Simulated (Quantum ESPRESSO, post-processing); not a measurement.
# Complex bands of SrCl2 (fluorite type) under compression and tension, part 4 of 4

How does squeezing or stretching SrCl2 (fluorite type) change its quality as a tunnel barrier?

Quantum ESPRESSO 7.5; plane-wave DFT, PBE, GBRV ultrasoft pseudopotentials.

So far. Step 6 (Self-consistent run, a = 7.021 Å): The run needed 9 iterations to bring the estimated error under 1e-09 Ry.

The structure was built from a prototype and need not be the compound's stable phase.

**10. SCF with pw.x, a = 7.442 Å**

Contents of a4.scf.in:

```
&control
  prefix = 'a4.scf'
  outdir = './out'
  pseudo_dir = './pseudo'
  calculation = 'scf'
  tprnfor = .true.
/
&system
  ibrav = 0
  nat = 6
  ntyp = 2
  ecutwfc = 40
  ecutrho = 200
  occupations = 'fixed'
  nbnd = 28
/
&electrons
  conv_thr = 1e-09
  mixing_beta = 0.6
  electron_maxstep = 120
/
ATOMIC_SPECIES
  Sr  87.6200  sr_pbe_v1.uspp.F.UPF
  Cl  35.4500  cl_pbe_v1.4.uspp.F.UPF
CELL_PARAMETERS angstrom
  5.26228866559029 0.00000000000000 0.00000000000000
  0.00000000000000 5.26228866559029 0.00000000000000
  0.00000000000000 0.00000000000000 7.44200000000000
ATOMIC_POSITIONS crystal
  Sr  0.000000000000 0.000000000000 0.000000000000
  Cl  0.500000000000 0.000000000000 0.250000000000
  Cl  0.000000000000 0.500000000000 0.250000000000
  Sr  0.500000000000 0.500000000000 0.500000000000
  Cl  0.500000000000 0.000000000000 0.750000000000
  Cl  0.000000000000 0.500000000000 0.750000000000
K_POINTS automatic
  6 6 4 0 0 0
```

Run with:

```console
$ OMP_NUM_THREADS=1 mpirun -n 4 pw.x -nk 4 -in a4.scf.in > a4.scf.out
```

Log:

```text
[banner, memory and clock lines left out]
Program PWSCF v.7.5 starts
[...]
Message from routine setup:
[...]
number of electrons       =        48.00
     number of Kohn-Sham states=           28
     kinetic-energy cutoff     =      40.0000  Ry
     charge density cutoff     =     200.0000  Ry
[...]
number of k points=    30
[...]
Dense  grid:    66459 G-vectors     FFT dimensions: (  45,  45,  64)
[...]
negative rho (up, down):  1.900E-01 0.000E+00
     Starting wfcs are   42 randomized atomic wfcs
[...]
negative rho (up, down):  1.925E-01 0.000E+00
[...]
estimated scf accuracy    <       0.35574800 Ry
[...]
negative rho (up, down):  1.920E-01 0.000E+00
[...]
estimated scf accuracy    <       0.03868476 Ry
[...]
negative rho (up, down):  1.925E-01 0.000E+00
[...]
estimated scf accuracy    <       0.00311646 Ry
[...]
negative rho (up, down):  1.926E-01 0.000E+00
[...]
estimated scf accuracy    <       0.00020418 Ry
[...]
negative rho (up, down):  1.924E-01 0.000E+00
[...]
estimated scf accuracy    <       0.00001104 Ry
[...]
negative rho (up, down):  1.924E-01 0.000E+00
[...]
estimated scf accuracy    <       0.00000360 Ry
[...]
negative rho (up, down):  1.924E-01 0.000E+00
[...]
estimated scf accuracy    <       0.00000019 Ry
[...]
negative rho (up, down):  1.924E-01 0.000E+00
[...]
estimated scf accuracy    <          5.9E-09 Ry
[...]
negative rho (up, down):  1.924E-01 0.000E+00
[...]
estimated scf accuracy    <          2.5E-09 Ry
[...]
negative rho (up, down):  1.924E-01 0.000E+00
[...]
highest occupied, lowest unoccupied level (ev):     1.5125    6.1374
!    total energy              =    -274.52757223 Ry
     estimated scf accuracy    <          8.2E-10 Ry
[...]
one-electron contribution =     -76.43163576 Ry
     hartree contribution      =      52.40355889 Ry
     xc contribution           =     -74.27700131 Ry
     ewald contribution        =    -176.22249405 Ry
     convergence has been achieved in  10 iterations
     negative rho (up, down):  1.924E-01 0.000E+00
[...]
Total force =     0.000005     Total SCF correction =     0.000004
[...]
```

Elapsed: 20 s, on 4 MPI ranks of Intel Xeon 6975P-C (Granite Rapids), shared host; peak memory 0.62 GiB.

Numbers from this step:

```
free energy                          : -3735.1379 eV
valence top, on the run's zero       : 1.512 eV
conduction bottom, on the run's zero : 6.137 eV
gap by band count                    : 4.625 eV
```

**11. Complex band structure, a = 7.442 Å**

Contents of a4.cbs.in:

```
&inputcond
  outdir = './out'
  prefixl = 'a4.scf'
  band_file = 'a4.cbs'
  ikind = 0
  ewind = 4.0
  epsproj = 1e-05
  nz1 = 7
  energy0 = 7.56
  denergy = -0.28
/
3
  0.00000000 0.00000000 1.00000000
  0.50000000 0.00000000 1.00000000
  0.50000000 0.50000000 1.00000000
32
```

Run with:

```console
$ OMP_NUM_THREADS=1 mpirun -n 4 pwcond.x -in a4.cbs.in > a4.cbs.out
```

Log:

```text
[banner, memory and clock lines left out]
Program PWCOND v.7.5 starts
[citation notice left out]

[...]
./out/a4.scf.save/

[...]
negative rho (up, down):  1.924E-01 0.000E+00
     Reading collected, re-writing distributed wavefunctions

===== INPUT FILE containing the left lead =====

     GEOMETRY:

     lattice parameter (alat)  =       9.9443  a.u.
     the volume                =    1390.7069 (a.u.)^3
     the cross section         =      98.8888 (a.u.)^2
     l of the unit cell        =       1.4142 (alat)
[...]
Right moving states:
   k1(2pi/a)   k2(2pi/a)   E-Ef (eV)
  -0.4593682  -0.0000000  -0.8400000
  -0.4593682  -0.0000000  -0.8400000
 Left moving states:
   k1(2pi/a)   k2(2pi/a)   E-Ef (eV)
   0.4593681   0.0000000  -0.8400000
   0.4593681   0.0000000  -0.8400000

---  E-Ef =   -1.1200000  k =    0.5000000   0.5000000
---  ie =         32  ik =          3
 Nchannels of the left tip =            2
 Right moving states:
   k1(2pi/a)   k2(2pi/a)   E-Ef (eV)
   0.3809161   0.0000000  -1.1200000
   0.3809161   0.0000000  -1.1200000
 Left moving states:
   k1(2pi/a)   k2(2pi/a)   E-Ef (eV)
  -0.3809162   0.0000000  -1.1200000
  -0.3809162   0.0000000  -1.1200000

[...]
```

Elapsed: 9.7 min, on 4 MPI ranks; peak memory 0.66 GiB; 39 min of CPU time.

This step gave:

* peak of the smallest κ at the zone centre: 0.341 Å⁻¹
* energy of the peak at the zone centre: 1.96 eV
* peak of the smallest κ at (1/2, 0): 0.443 Å⁻¹
* peak of the smallest κ at (1/2, 1/2): 0.515 Å⁻¹

K across = (0, 0) in the cell's reciprocal vectors; values within 0.0025 1/Å of each other count once, columns are sorted by size at each energy, a dash where no further value was kept. Table of Im kz of the slowest decaying states by energy, zero at the highest filled level of the SCF mesh:

| energy (eV) | decay 1 (Å⁻¹) | decay 2 (Å⁻¹) | decay 3 (Å⁻¹) |
| --- | --- | --- | --- |
| -1.12 | 0.525 | 0.683 | 1.11 |
| -0.84 | 0.56 | 0.663 | 1.09 |
| -0.56 | 0.52 | 0.592 | 1.07 |
| -0.28 | 0.123 | 0.247 | 1.05 |
| 0.00 | 0.022 | 0.167 | 0.572 |
| 0.28 | 0.194 | 0.227 | 0.677 |
| 0.56 | 0.261 | 0.267 | 0.737 |
| 0.84 | 0.294 | 0.305 | 0.777 |
| 1.12 | 0.314 | 0.338 | 0.805 |
| 1.40 | 0.327 | 0.362 | 0.826 |
| 1.68 | 0.336 | 0.38 | 0.841 |
| 1.96 | 0.341 | 0.394 | 0.852 |
| 2.24 | 0.341 | 0.404 | 0.826 |
| 2.52 | 0.337 | 0.41 | 0.795 |
| 2.80 | 0.33 | 0.414 | 0.762 |
| 3.08 | 0.318 | 0.414 | 0.727 |
| 3.36 | 0.301 | 0.413 | 0.69 |
| 3.64 | 0.277 | 0.408 | 0.649 |
| 3.92 | 0.245 | 0.401 | 0.605 |
| 4.20 | 0.198 | 0.392 | 0.556 |
| 4.48 | 0.12 | 0.379 | 0.5 |
| 4.76 | 0.363 | 0.434 | 0.508 |
| 5.04 | 0.344 | 0.351 | 0.459 |
| 5.32 | 0.226 | 0.319 | 0.403 |
| 5.60 | 0.288 | 0.334 | 0.409 |
| 5.88 | 0.069 | 0.227 | 0.247 |
| 6.16 | 0.103 | 0.19 | 0.642 |
| 6.44 | 0.082 | 0.222 | 0.594 |
| 6.72 | 0.254 | 0.536 | 1.15 |
| 7.00 | 0.264 | 0.457 | 1.14 |
| 7.28 | 0.182 | 0.26 | 0.32 |
| 7.56 | 0.243 | 0.252 | 0.451 |

**12. The series side by side**

Energy, gap and decay by lattice constant:

| a (Å) | energy over the lowest (eV a cell) | gap on the mesh (eV) | slowest κ at mid-gap (1/Å) | at k across | peak of κ at the zone centre (1/Å) |
| --- | --- | --- | --- | --- | --- |
| 6.600 | 0.807 | 5.37 | 0.328 | the zone centre | 0.328 |
| 6.810 | 0.197 | 5.47 | 0.334 | the zone centre | 0.335 |
| 7.021 | 0.000 | 5.27 | 0.337 | the zone centre | 0.338 |
| 7.231 | 0.109 | 4.94 | 0.339 | the zone centre | 0.340 |
| 7.442 | 0.441 | 4.62 | 0.340 | the zone centre | 0.341 |

**13. A check by hand**

Through 10 Å of barrier T ∝ exp(−2κd) is exp(−20 × 0.328) = 0.0014 at a = 6.600 Å and exp(−20 × 0.340) = 0.0011 at 7.442 Å, interfaces aside.

**14. Outcome**

```yaml
lattice_constant_of_least_energy: 7.040 Å
at_a_6p600_a_gap_slowest_decay_at_mid_gap: 5.37 eV, 0.328 1/Å
at_a_6p810_a_gap_slowest_decay_at_mid_gap: 5.47 eV, 0.334 1/Å
at_a_7p021_a_gap_slowest_decay_at_mid_gap: 5.27 eV, 0.337 1/Å
at_a_7p231_a_gap_slowest_decay_at_mid_gap: 4.94 eV, 0.339 1/Å
at_a_7p442_a_gap_slowest_decay_at_mid_gap: 4.62 eV, 0.340 1/Å
```

In words: At a = 7.021 Å, the point nearest the energy minimum, the gap is 5.27 eV and the slowest state decays with κ = 0.337 1/Å at mid-gap (PBE, GBRV ultrasoft). A third-order Birch-Murnaghan fit puts the least energy at a = 7.040 Å. As the lattice grows from 6.60 to 7.44 Å the gap changes direction (5.37 to 4.62 eV) and the slowest decay at mid-gap rises (0.328 to 0.340 1/Å). Of the three points across the current, the slowest decay belongs to the zone centre throughout. In a two-band model κ at mid-gap is 0.5123 √(m* E_g/4) with m* in electron masses; the values here ask for m* of 0.31 to 0.38, while κ/E_g runs from 0.061 to 0.074 1/(Å eV). κ at mid-gap is interpolated between grid points. Where the gap is indirect this mass is a fitting number, not a band mass. The structure type is imposed. Only three points across the current were solved, and the gap is that of the SCF mesh. A semilocal gap is too small, and so are decay constants deep inside it. Spin-orbit coupling is left out; depending on the atoms that carry the levels of interest, it can split and shift them by tens to hundreds of meV.

[Logs are printed without paths, hosts, clocks, repeated set-up lines and the standing remarks that a program may print on its own settings, such as how far it seeks lower states.]

[Hosts, paths, dates, database ids (printed as entryN), source tags and the programs' standing remarks are cut or masked in the printed files.]

[Maps of the electrostatic potential energy from the unnamed code leave out the sawtooth potential of an applied field or a dipole correction, so their vacuum need not be flat; planar profiles and work functions include it.]
